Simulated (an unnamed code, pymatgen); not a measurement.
**Simulating diffraction from SrBe2Ge2**

Wanted: positions, intensities and indices of the lines of SrBe2Ge2. A made-up structure: cell and coordinates come from a PBE relaxation of a made-up starting structure.

Library: pymatgen 2026.9.24; kinematic powder X-ray diffraction, neutral independent atoms without anomalous dispersion, Lorentz-polarisation factor of an unpolarised beam without monochromator. For the neutron runs: kinematic powder neutron diffraction, constant wavelength, bound coherent scattering lengths of natural elements, Lorentz factor 1/(sin² θ cos θ), nuclear scattering alone.

## Run 1: Cu Kα1 X-rays, λ = 1.54056 Å

Contents of run.py:

```python
from pymatgen.analysis.diffraction.xrd import XRDCalculator
from pymatgen.core import Lattice, Structure

s = Structure.from_spacegroup(
    "I4/mmm", Lattice.tetragonal(4.14506, 10.1071),
    ["Sr", "Ge", "Be"],
    [[0, 0, 0],
     [0, 0, 0.36875],
     [0, 0.5, 0.25]], tol=1e-3)
print(s.composition.formula, "|", len(s), "sites | density %.3f g/cm^3" % s.density)
calc = XRDCalculator(wavelength="CuKa1", debye_waller_factors={"Sr": 0.32, "Ge": 0.24, "Be": 0.53})
pat = calc.get_pattern(s, two_theta_range=(10, 80))
from math import pi
print("  2theta        Q        d        I  hkl")
for tt, d, i, hkls in zip(pat.x, pat.d_hkls, pat.y, pat.hkls):
    if i >= 2:
        print(f"{tt:8.3f} {2 * pi / d:8.4f} {d:8.4f} {i:8.2f}  " + " ".join("(" + " ".join(map(str, h["hkl"])) + ")x%d" % h["multiplicity"] for h in hkls))
```

```console
$ python run.py
```

```text
Sr2 Be4 Ge4 | 10 sites | density 4.799 g/cm^3
  2theta        Q        d        I  hkl
  17.535   1.2433   5.0536    11.58  (0 0 2)x2
  30.473   2.1437   2.9310    82.43  (1 1 0)x4
  34.271   2.4033   2.6144   100.00  (1 0 3)x8
  35.373   2.4782   2.5354    16.74  (1 1 2)x8
  43.636   3.0316   2.0725    36.68  (2 0 0)x4
  47.369   3.2767   1.9175     3.82  (2 0 2)x8
  47.468   3.2831   1.9138     4.80  (1 1 4)x8
  50.169   3.4582   1.8169    22.58  (1 0 5)x8
  56.625   3.8687   1.6241    44.66  (2 1 3)x16
  63.418   4.2874   1.4655    11.45  (2 2 0)x4
  63.661   4.3021   1.4605     6.55  (1 1 6)x8
  68.638   4.5989   1.3662    16.88  (2 1 5)x16
  71.981   4.7935   1.3108    12.77  (3 1 0)x8
  72.209   4.8066   1.3072     3.06  (2 0 6)x8
  74.106   4.9150   1.2784     9.66  (3 0 3)x8
  74.759   4.9521   1.2688     3.42  (3 1 2)x16
  75.135   4.9733   1.2634     3.21  (0 0 8)x2
```

Run time: 2 s on 4 threads of Intel(R) Xeon(R) 6975P-C (Granite Rapids), on a shared host, peak memory 0.16 GiB.

17 lines are printed; the strongest is 103 at 34.27° (d = 2.614 Å).

## Run 2: neutrons of λ = 2.52 Å

File run.py:

```python
from pymatgen.analysis.diffraction.neutron import NDCalculator
from pymatgen.core import Lattice, Structure

s = Structure.from_spacegroup(
    "I4/mmm", Lattice.tetragonal(4.14506, 10.1071),
    ["Sr", "Ge", "Be"],
    [[0, 0, 0],
     [0, 0, 0.36875],
     [0, 0.5, 0.25]], tol=1e-3)
print(s.composition.formula, "|", len(s), "sites | density %.3f g/cm^3" % s.density)
calc = NDCalculator(wavelength=2.52, debye_waller_factors={"Sr": 1.54, "Ge": 1.37, "Be": 2.23})
pat = calc.get_pattern(s, two_theta_range=(0, 150))
from math import pi
print("  2theta        Q        d        I  hkl")
for tt, d, i, hkls in zip(pat.x, pat.d_hkls, pat.y, pat.hkls):
    if i >= 0.1:
        print(f"{tt:8.3f} {2 * pi / d:8.4f} {d:8.4f} {i:8.2f}  " + " ".join("(" + " ".join(map(str, h["hkl"])) + ")x%d" % h["multiplicity"] for h in hkls))
```

```console
$ python run.py
```

```text
Sr2 Be4 Ge4 | 10 sites | density 4.799 g/cm^3
  2theta        Q        d        I  hkl
  28.876   1.2433   5.0536    18.10  (0 0 2)x2
  38.361   1.6383   3.8351     7.49  (1 0 1)x8
  50.921   2.1437   2.9310     8.72  (1 1 0)x4
  57.625   2.4033   2.6144    82.73  (1 0 3)x8
  59.598   2.4782   2.5354    85.52  (1 1 2)x8
  59.823   2.4866   2.5268     1.70  (0 0 4)x2
  74.883   3.0316   2.0725   100.00  (2 0 0)x4
  82.157   3.2767   1.9175     9.86  (2 0 2)x8
  82.353   3.2831   1.9138    68.84  (1 1 4)x8
  87.426   3.4460   1.8233     3.90  (2 1 1)x16
  87.815   3.4582   1.8169    28.50  (1 0 5)x8
  96.833   3.7300   1.6845     0.34  (0 0 6)x2
 101.757   3.8687   1.6241    75.08  (2 1 3)x16
 103.682   3.9210   1.6024     2.43  (2 0 4)x8
 118.583   4.2874   1.4655    63.55  (2 2 0)x4
 119.247   4.3021   1.4605    56.04  (1 1 6)x8
 127.068   4.4640   1.4075     6.60  (2 2 2)x8
 133.972   4.5898   1.3690     1.79  (3 0 1)x8
 134.514   4.5989   1.3662    50.77  (2 1 5)x16
 135.060   4.6081   1.3635     5.52  (1 0 7)x8
 147.998   4.7935   1.3108    11.19  (3 1 0)x8
 149.114   4.8066   1.3072     1.21  (2 0 6)x8
```

Run time: 1.8 s on 4 threads of Intel(R) Xeon(R) 6975P-C (Granite Rapids), with other jobs on the host, peak memory 0.16 GiB.

22 lines are printed; the strongest is 200 at 74.88° (d = 2.072 Å).

## Run 3

sample.cif:

```cif
data_sample
_cell_length_a 4.14506
_cell_length_b 4.14506
_cell_length_c 10.10710
_cell_angle_alpha 90.0000
_cell_angle_beta 90.0000
_cell_angle_gamma 90.0000
_space_group_name_H-M_alt 'I4/mmm'
_space_group_IT_number 139
loop_
_space_group_symop_operation_xyz
  'x,y,z'
  '-x,-y,-z'
  '-y,x,z'
  'y,-x,-z'
  '-x,-y,z'
  'x,y,-z'
  'y,-x,z'
  '-y,x,-z'
  'x,-y,-z'
  '-x,y,z'
  '-y,-x,-z'
  'y,x,z'
  '-x,y,-z'
  'x,-y,z'
  'y,x,-z'
  '-y,-x,z'
  'x+1/2,y+1/2,z+1/2'
  '-x+1/2,-y+1/2,-z+1/2'
  '-y+1/2,x+1/2,z+1/2'
  'y+1/2,-x+1/2,-z+1/2'
  '-x+1/2,-y+1/2,z+1/2'
  'x+1/2,y+1/2,-z+1/2'
  'y+1/2,-x+1/2,z+1/2'
  '-y+1/2,x+1/2,-z+1/2'
  'x+1/2,-y+1/2,-z+1/2'
  '-x+1/2,y+1/2,z+1/2'
  '-y+1/2,-x+1/2,-z+1/2'
  'y+1/2,x+1/2,z+1/2'
  '-x+1/2,y+1/2,-z+1/2'
  'x+1/2,-y+1/2,z+1/2'
  'y+1/2,x+1/2,-z+1/2'
  '-y+1/2,-x+1/2,z+1/2'
loop_
_atom_site_label
_atom_site_type_symbol
_atom_site_fract_x
_atom_site_fract_y
_atom_site_fract_z
_atom_site_occupancy
  Sr1 Sr 0.000000 0.000000 0.000000 1
  Ge1 Ge 0.000000 0.000000 0.36875 1
  Be1 Be 0.000000 0.500000 0.250000 1
```

Contents of run.py:

```python
from pymatgen.analysis.diffraction.xrd import XRDCalculator
from pymatgen.core import Structure

s = Structure.from_file("sample.cif")
print(s.composition.formula, "|", len(s), "sites | density %.3f g/cm^3" % s.density)
calc = XRDCalculator(wavelength=0.6887, debye_waller_factors={"Sr": 40.0, "Ge": 40.0, "Be": 40.0})
pat = calc.get_pattern(s, two_theta_range=(0, 35))
print("2theta      d       I   hkl x multiplicity")
for tt, d, i, hkls in zip(pat.x, pat.d_hkls, pat.y, pat.hkls):
    if i >= 2:
        print("%7.3f %7.4f %7.2f  " % (tt, d, i) + " ".join("(" + " ".join(map(str, h["hkl"])) + ")x%d" % h["multiplicity"] for h in hkls))
```

```console
$ python run.py
```

```text
Sr2 Be4 Ge4 | 10 sites | density 4.799 g/cm^3
2theta      d       I   hkl x multiplicity
  7.814  5.0536   61.85  (0 0 2)x2
 10.303  3.8351    4.05  (1 0 1)x8
 13.494  2.9310  100.00  (1 1 0)x4
 15.137  2.6144   68.42  (1 0 3)x8
 15.612  2.5354    9.65  (1 1 2)x8
 19.128  2.0725    4.76  (2 0 0)x4
```

It took 1.9 s on 4 threads of Intel(R) Xeon(R) 6975P-C (Granite Rapids), on a shared host, peak memory 0.17 GiB.

What went wrong?

The fault: Debye-Waller factor far too large. B = 40 Å² means r.m.s. displacements of 0.71 Å, past melting; high-angle lines vanish. This output isn't the pattern of the compound under the conditions meant.

**Reading.** The cell of run 1 is tetragonal, I4/mmm. All indices obey h+k+l=2n, so the lattice is body-centred (I). The space group sets no further condition on zones or rows. Absences alone leave I4, I-4, I4/m, I422, I4mm, I-4m2, I-42m and I4/mmm; intensities must choose among them.

[Logs are printed without paths, hosts, clocks, repeated set-up lines and the standing remarks that a program may print on its own settings, such as how far it seeks lower states.]

[A formula made up here can match a known compound.]
